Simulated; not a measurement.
## KNa2BPN: complex band structure

Wanted: the relaxed cell of KNa2BPN, its band edges and its decay constants. It is built by putting P for part of the N in the KNa2BN2 structure of space group I4/mmm, with the volume rescaled by atomic radii. The parent structure comes from the Materials Project.

Program: an electronic-structure code. Level of theory: PBEsol DFT, plane waves, PAW files, in the first sound run; inputs show where later runs differ. Results are calculated unless marked as measured.

This is a report of a sequence of runs, with most program output left out.

The structure was built from a prototype and need not be the compound's stable phase.

## (1) Set-up

The structure is tetragonal, space group I4mm (No. 107). Conventional cell: a = 4.360 Å, b = 4.360 Å, c = 10.587 Å, α = 90.00°, β = 90.00°, γ = 90.00°. K has 4 B at 3.08 Å and 5 N at 3.38 to 3.91 Å and 5 P at 3.38 to 3.91 Å and 8 Na at 3.43 Å nearest. Na has 2 P at 2.52 Å and 2 N at 2.52 Å nearest. B has 1 N at 1.38 Å and 1 P at 1.38 Å and 4 K at 3.08 Å nearest. N has 1 B at 1.38 Å and 4 Na at 2.52 Å and 1 P at 2.77 Å and 4 K at 3.38 Å nearest. Nearest to P lie 1 B at 1.38 Å and 4 Na at 2.52 Å and 1 N at 2.77 Å and 5 K at 3.38 to 3.91 Å. It derives from KNa2BN2. P for part of the N in the KNa2BN2 structure of space group I4/mmm. Farther neighbours and most contacts between anions are not listed.

Coordinates:

```cif
data_structure
_symmetry_space_group_name_H-M 'I4mm'
_symmetry_Int_Tables_number 107
_cell_length_a 4.3603
_cell_length_b 4.3603
_cell_length_c 10.5870
_cell_angle_alpha 90.000
_cell_angle_beta 90.000
_cell_angle_gamma 90.000
_cell_volume 201.28
loop_
_atom_site_label
_atom_site_type_symbol
_atom_site_symmetry_multiplicity
_atom_site_Wyckoff_symbol
_atom_site_fract_x
_atom_site_fract_y
_atom_site_fract_z
_atom_site_occupancy
K1 K 2 a 0.50000 0.50000 0.00000 1
Na1 Na 4 b 0.50000 0.00000 0.25000 1
B1 B 2 a 0.00000 0.00000 0.00000 1
N1 N 2 a 0.50000 0.50000 0.36924 1
P1 P 2 a 0.00000 0.00000 0.13076 1
```

## (2) Cell and atoms at rest

The substituted atoms don't fit the parent's cell, so cell and atoms relax together. A small smearing keeps the run stable in case the gap closes on the way.

File input.yaml:

```yaml
crystal:
  lattice:
    - [-2.1801372276, 2.1801372276, 5.2935001418]
    - [2.1801372276, -2.1801372276, 5.2935001418]
    - [2.1801372276, 2.1801372276, -5.2935001418]
  atoms:
    - { symbol: K, position: [0.5, 0.5, 0.0] }
    - { symbol: Na, position: [0.25, 0.75, 0.5] }
    - { symbol: Na, position: [0.75, 0.25, 0.5] }
    - { symbol: B, position: [0.0, 0.0, 0.0] }
    - { symbol: "N", position: [0.869244, 0.869244, 0.0] }
    - { symbol: P, position: [0.130756, 0.130756, 0.0] }
kpoints:
  mp_grid: { grid: [8, 8, 8] }
scf:
  occupations: { method: gaussian, width: 0.03 }
hamiltonian:
  xc: pbesol
output:
  forces: true
  stress: true
relax:
  f_tol: 0.02
  max_steps: 60
  cell: {}
```

Run with:

```
> dft run input.yaml --threads 2 --pin off --max-ram 4096MiB --backend cpu --events-out ev --progress --plain --runs-dir out
```

The job ended after 87 s (2 threads of AMD EPYC 7R43, shared host; peak memory 0.57 GiB; 2.8 min of CPU time).

The steps of the relaxation:

```
step  energy less that of the first step (eV)  largest force component (eV/Å)  pressure (GPa)  volume (Å³)
   1                                   0.0000                         27.3626           23.21       100.64
   2                                  -3.2906                         11.4645            9.55       108.26
   3                                  -4.3444                          3.8355            3.84       113.60
   4                                  -4.6171                          1.1451            1.32       117.00
   5                                  -4.6663                          0.2611            0.17       119.41
   6                                  -4.6803                          0.0898           -0.11       120.10
   7                                  -4.6893                          0.1849           -0.17       120.47
   8                                  -4.6923                          0.0698            0.01       120.10
   9                                  -4.6920                          0.2750           -0.11       119.96
  10                                  -4.6925                          0.0312           -0.02       120.24
  11                                  -4.6926                          0.0016            0.00       120.14
 12*                                  -4.7255                          0.0107            0.35       120.14
  13                                  -4.7262                          0.0739           -0.02       121.71
  14                                  -4.7264                          0.0018            0.00       121.59
 15*                                  -4.7273                          0.0019            0.01       121.59
```

Relaxation steps marked * repeat the geometry before them on a plane-wave basis chosen anew for their cell, so energy and pressure can jump there. Relaxation step 9 was tried and not accepted.

Forces are held to the 8 operations that the run works with; a distortion that breaks them can't arise in this run.

```
conventional cell, symmetrised  before   after   change
                         a (Å)   4.360   4.703   +7.9 %
                         b (Å)   4.360   4.703   +7.9 %
                         c (Å)  10.587  10.995   +3.9 %
              volume (Å³/atom)   16.77   20.27  +20.8 %
```

The atoms that moved most (Å, as changes of fractional coordinates times the final cell):

```
atom     dx     dy      dz  length
  K1  0.000  0.000   0.622   0.622
  B4  0.000  0.000  -0.524   0.524
  N5  0.000  0.000  -0.406   0.406
 Na2  0.000  0.000   0.223   0.223
 Na3  0.000  0.000   0.223   0.223
  P6  0.000  0.000  -0.138   0.138
```

Final coordinates:

```cif
data_structure
_symmetry_space_group_name_H-M 'P 1'
_symmetry_Int_Tables_number 1
_cell_length_a 6.4250
_cell_length_b 6.4250
_cell_length_c 6.4250
_cell_angle_alpha 137.062
_cell_angle_beta 137.062
_cell_angle_gamma 62.342
_cell_volume 121.59
loop_
_atom_site_label
_atom_site_type_symbol
_atom_site_fract_x
_atom_site_fract_y
_atom_site_fract_z
_atom_site_occupancy
K1 K 0.55656 0.55656 0.00000 1
Na2 Na 0.27027 0.77027 0.50000 1
Na3 Na 0.77027 0.27027 0.50000 1
B4 B 0.95237 0.95237 0.00000 1
N5 N 0.83232 0.83232 0.00000 1
P6 P 0.11820 0.11820 0.00000 1
```

This step gave:

| Quantity | Value |
| --- | --- |
| free energy | -5741.6791 eV |
| Fermi energy | 4.600 eV |
| pressure | 0.005169 GPa |

The largest force component on a free atom ends at 0.0019 eV/Å.

## (3) Band edges

The energy window and the wavevectors of the next steps follow from the band edges, so these are searched first, off the mesh as well.

File input.yaml:

```yaml
crystal:
  lattice:
    - [-2.3515149659, 2.3515149659, 5.4974070784]
    - [2.3515149659, -2.3515149659, 5.4974070784]
    - [2.3515149659, 2.3515149659, -5.4974070784]
  atoms:
    - { symbol: K, position: [0.5565598083, 0.5565598083, 0.0] }
    - { symbol: Na, position: [0.270273258, 0.770273258, 0.5] }
    - { symbol: Na, position: [0.770273258, 0.270273258, 0.5] }
    - { symbol: B, position: [-0.0476266317, -0.0476266317, 0.0] }
    - { symbol: "N", position: [0.8323232491, 0.8323232491, 0.0] }
    - { symbol: P, position: [0.1181970583, 0.1181970583, 0.0] }
kpoints:
  mp_grid: { grid: [8, 8, 8] }
  band_path: { path: [VBM, CBM], npoints: 30 }
scf:
  occupations: { method: fixed }
hamiltonian:
  xc: pbesol
output:
  eigenvalues: true
  write_potential: true
  write_density: true
  volumetric_format: npy
```

Wall time 14 s (2 threads); peak memory 0.5 GiB; 27 s of CPU time.

Numbers from this step:

| Item | Value |
| --- | --- |
| free energy | -5741.6792 eV |
| Fermi energy | 4.063 eV |
| gap on the k-mesh | 1.073 eV |
| gap on path | 1.073 eV, by band count; negative where bands overlap |
| direct gap on path | 1.575 eV |
| edge places on path | 0, 1.974 1/A along the path |

Electronic bands along the path, in eV, zero at the Fermi level (highest filled level under fixed occupations); v1 is the highest filled band, c1 the lowest empty one:

```
  point     v4     v3     v2     v1    c1    c2    c3    c4
    VBM  -2.85  -2.85   0.00   0.00  1.90  3.09  3.70  3.70
halfway  -3.30  -2.95  -1.01  -1.01  2.91  3.17  3.17  4.74
    CBM  -2.73  -2.61  -0.50  -0.50  1.07  3.44  3.70  4.67
```

The searched edges give 1.07 eV, as on the mesh.

## (4) Complex bands, plane (001), k-mesh 6×6×6

This step: PBEsol DFT, plane waves, PAW files; complex bands by layer matching along the plane's normal.

The same crystal is laid in a cell whose first two vectors span the (001) plane (indices of the standard conventional cell, whose axes can be ordered otherwise than in the bulk input). At fixed energy and wavevector in the plane the solver finds all kz, real and complex. A few wavevectors are listed, (0, 0) and (0.5, 0) in units of the plane's reciprocal vectors; the slowest state needn't be among them.

File input.yaml:

```yaml
crystal:
  lattice:
    - [4.703029932, 0.0, 0.0]
    - [0.0, 4.703029932, 0.0]
    - [2.351514966, 2.351514966, 5.497407078]
  atoms:
    - { symbol: K, position: [0.4434401917, 0.4434401917, 0.1131196166] }
    - { symbol: Na, position: [0.229726742, 0.729726742, 0.540546516] }
    - { symbol: Na, position: [0.729726742, 0.229726742, 0.540546516] }
    - { symbol: B, position: [0.0476266317, 0.0476266317, 0.9047467366] }
    - { symbol: "N", position: [0.1676767509, 0.1676767509, 0.6646464982] }
    - { symbol: P, position: [0.8818029417, 0.8818029417, 0.2363941166] }
kpoints:
  mp_grid: { grid: [6, 6, 6] }
scf:
  occupations: { method: fixed }
hamiltonian:
  xc: pbesol
output:
  eigenvalues: true
  transmission:
    leads: [[0, 0]]
    kpoints: [[0.0, 0.0], [0.5, 0.0]]
    e_range: [-1.0, 2.07]
    de: 0.08
```

Elapsed: 21 s, on 2 threads; peak memory 0.58 GiB; 31 s of CPU time.

Numbers from this step:

| Property | Result |
| --- | --- |
| free energy | -5741.6790 eV |
| level to which the leads are filled | 0.5366 eV from the Fermi level |
| decay constant at the filling level, zone centre | 0.2301 Å⁻¹ |
| decay constant at the filling level, slowest listed point | 0.2301 Å⁻¹ |

K parallel (0, 0); values up to 1.5 1/Å, a degenerate pair printed once or twice; energies at which all values exceed this have no row. Table of Im kz of the slowest decaying states by energy, zero at the highest filled level on the SCF mesh:

```
energy (eV)  decay 1 (Å⁻¹)  decay 2 (Å⁻¹)  decay 3 (Å⁻¹)  decay 4 (Å⁻¹)
      -1.00          0.324          0.333          0.589           1.05
      -0.84          0.285          0.325          0.586           1.03
      -0.68          0.215          0.323          0.582           1.02
      -0.52         0.0724          0.319          0.577          0.999
      -0.36          0.312          0.571          0.980           1.13
      -0.20          0.304          0.565          0.961           1.12
      -0.12          0.299          0.562          0.952           1.12
      -0.04          0.293          0.558          0.942           1.11
       0.04         0.0960          0.287          0.555          0.932
       0.20          0.201          0.272          0.547          0.911
       0.36          0.253          0.255          0.538          0.890
       0.52          0.230          0.291          0.528          0.868
       0.68          0.200          0.317          0.516          0.845
       0.84          0.159          0.336          0.504          0.821
       1.00         0.0925          0.350          0.490          0.796
       1.16          0.360          0.474          0.771           1.01
       1.24          0.364          0.466          0.757           1.00
       1.40          0.369          0.446          0.729          0.990
       1.56          0.372          0.422          0.700          0.975
       1.72          0.372          0.392          0.668          0.960
       1.88          0.349          0.370          0.635          0.944
       2.04          0.253          0.365          0.598          0.929
```

K parallel (0.5, 0); values up to 1.5 1/Å, a degenerate pair printed once or twice; energies at which all values exceed this have no row. Im kz of the slowest decaying states against energy, zero at the highest filled level on the SCF mesh:

```
energy (eV)  decay 1 (Å⁻¹)  decay 2 (Å⁻¹)  decay 3 (Å⁻¹)  decay 4 (Å⁻¹)
      -1.00          0.217          0.688          0.846           1.39
      -0.84          0.269          0.654          0.836           1.38
      -0.76          0.287          0.632          0.832           1.37
      -0.60          0.315          0.571          0.822           1.36
      -0.52          0.326          0.521          0.817           1.35
      -0.36          0.344          0.417          0.807           1.34
      -0.28          0.352          0.510          0.802           1.33
      -0.12          0.363          0.578          0.792           1.31
      -0.04          0.368          0.596          0.786           1.31
       0.12          0.376          0.619          0.776           1.29
       0.20          0.378          0.627          0.770           1.28
       0.36          0.383          0.637          0.759           1.27
       0.44          0.384          0.641          0.753           1.26
       0.60          0.385          0.645          0.741           1.24
       0.68          0.386          0.646          0.735           1.23
       0.84          0.385          0.646          0.722           1.22
       0.92          0.384          0.645          0.715           1.21
       1.08          0.380          0.642          0.701           1.19
       1.16          0.378          0.640          0.694           1.18
       1.32          0.373          0.634          0.679           1.16
       1.40           0.37          0.631          0.671           1.15
       1.56          0.363          0.623          0.653           1.13
       1.64          0.359          0.619          0.644           1.12
       1.80          0.350          0.609          0.624           1.10
       1.88          0.345          0.604          0.614           1.08
       2.04          0.334          0.589          0.593           1.06
```

At the listed wavevectors the last open channel is at -0.04 eV and the next at +1.08 eV on the grid. At +0.52 eV, the grid energy nearest the filling level (the middle of the gap on the SCF mesh), the slowest state at the listed wavevectors decays with κ = 0.230 Å⁻¹, its amplitude falling by e over 4.3 Å. Through 1 nm of this crystal that state's transmission falls by exp(−2 × 0.230 Å⁻¹ × 10 Å) = 0.010.

## (5) Decay over the two-dimensional zone

The listed points could miss the slowest state, so one energy near mid-gap is solved on a mesh of 8×8.

Edit input.yaml of step 4 so:

```diff
@@ -20,6 +20,2 @@
   eigenvalues: true
-  transmission:
-    leads: [[0, 0]]
-    kpoints: [[0.0, 0.0], [0.5, 0.0]]
-    e_range: [-1.0, 2.07]
-    de: 0.08
+  transmission: { leads: [[0, 0]], kmesh: [8, 8], e_range: [0.54, 0.55], de: 0.05 }
```

It took 15 s on 2 threads; peak memory 0.69 GiB; 29 s of CPU time.

Numbers from this step:

```
least decay constant on the mesh : 0.2268 Å⁻¹
```

Slowest decay constant (1/Å; 0 where a channel is open) over k1 and k2. At 0.5400 eV from the Fermi level.

Values, 8 rows by 8 columns:
```
0.296 0.291 0.307 0.344 0.364 0.344 0.307 0.291
0.329 0.307 0.303 0.319 0.322 0.319 0.303 0.307
0.367 0.344 0.319 0.292 0.265 0.292 0.319 0.344
0.385 0.364 0.322 0.265 0.227 0.265 0.322 0.364
0.367 0.344 0.319 0.292 0.265 0.292 0.319 0.344
0.329 0.307 0.303 0.319 0.322 0.319 0.303 0.307
0.296 0.291 0.307 0.344 0.364 0.344 0.307 0.291
0.285 0.296 0.329 0.367 0.385 0.367 0.329 0.296
```
Columns: k1 (b1) from -0.5 to 0.375; rows upwards: k2 (b2) from -0.5 to 0.375.

The least value on the mesh is 0.227 Å⁻¹ at +0.54 eV. At that energy the listed points give about 0.227 Å⁻¹ by interpolation, so the mesh holds no clearly slower state.

(Part 1 of 2 ends here.)

[Logs are printed without paths, hosts, clocks, repeated set-up lines and the standing remarks that a program may print on its own settings, such as how far it seeks lower states.]

[Hosts, paths, dates, database ids (printed as entryN), source tags and the programs' standing remarks are cut or masked in the printed files.]
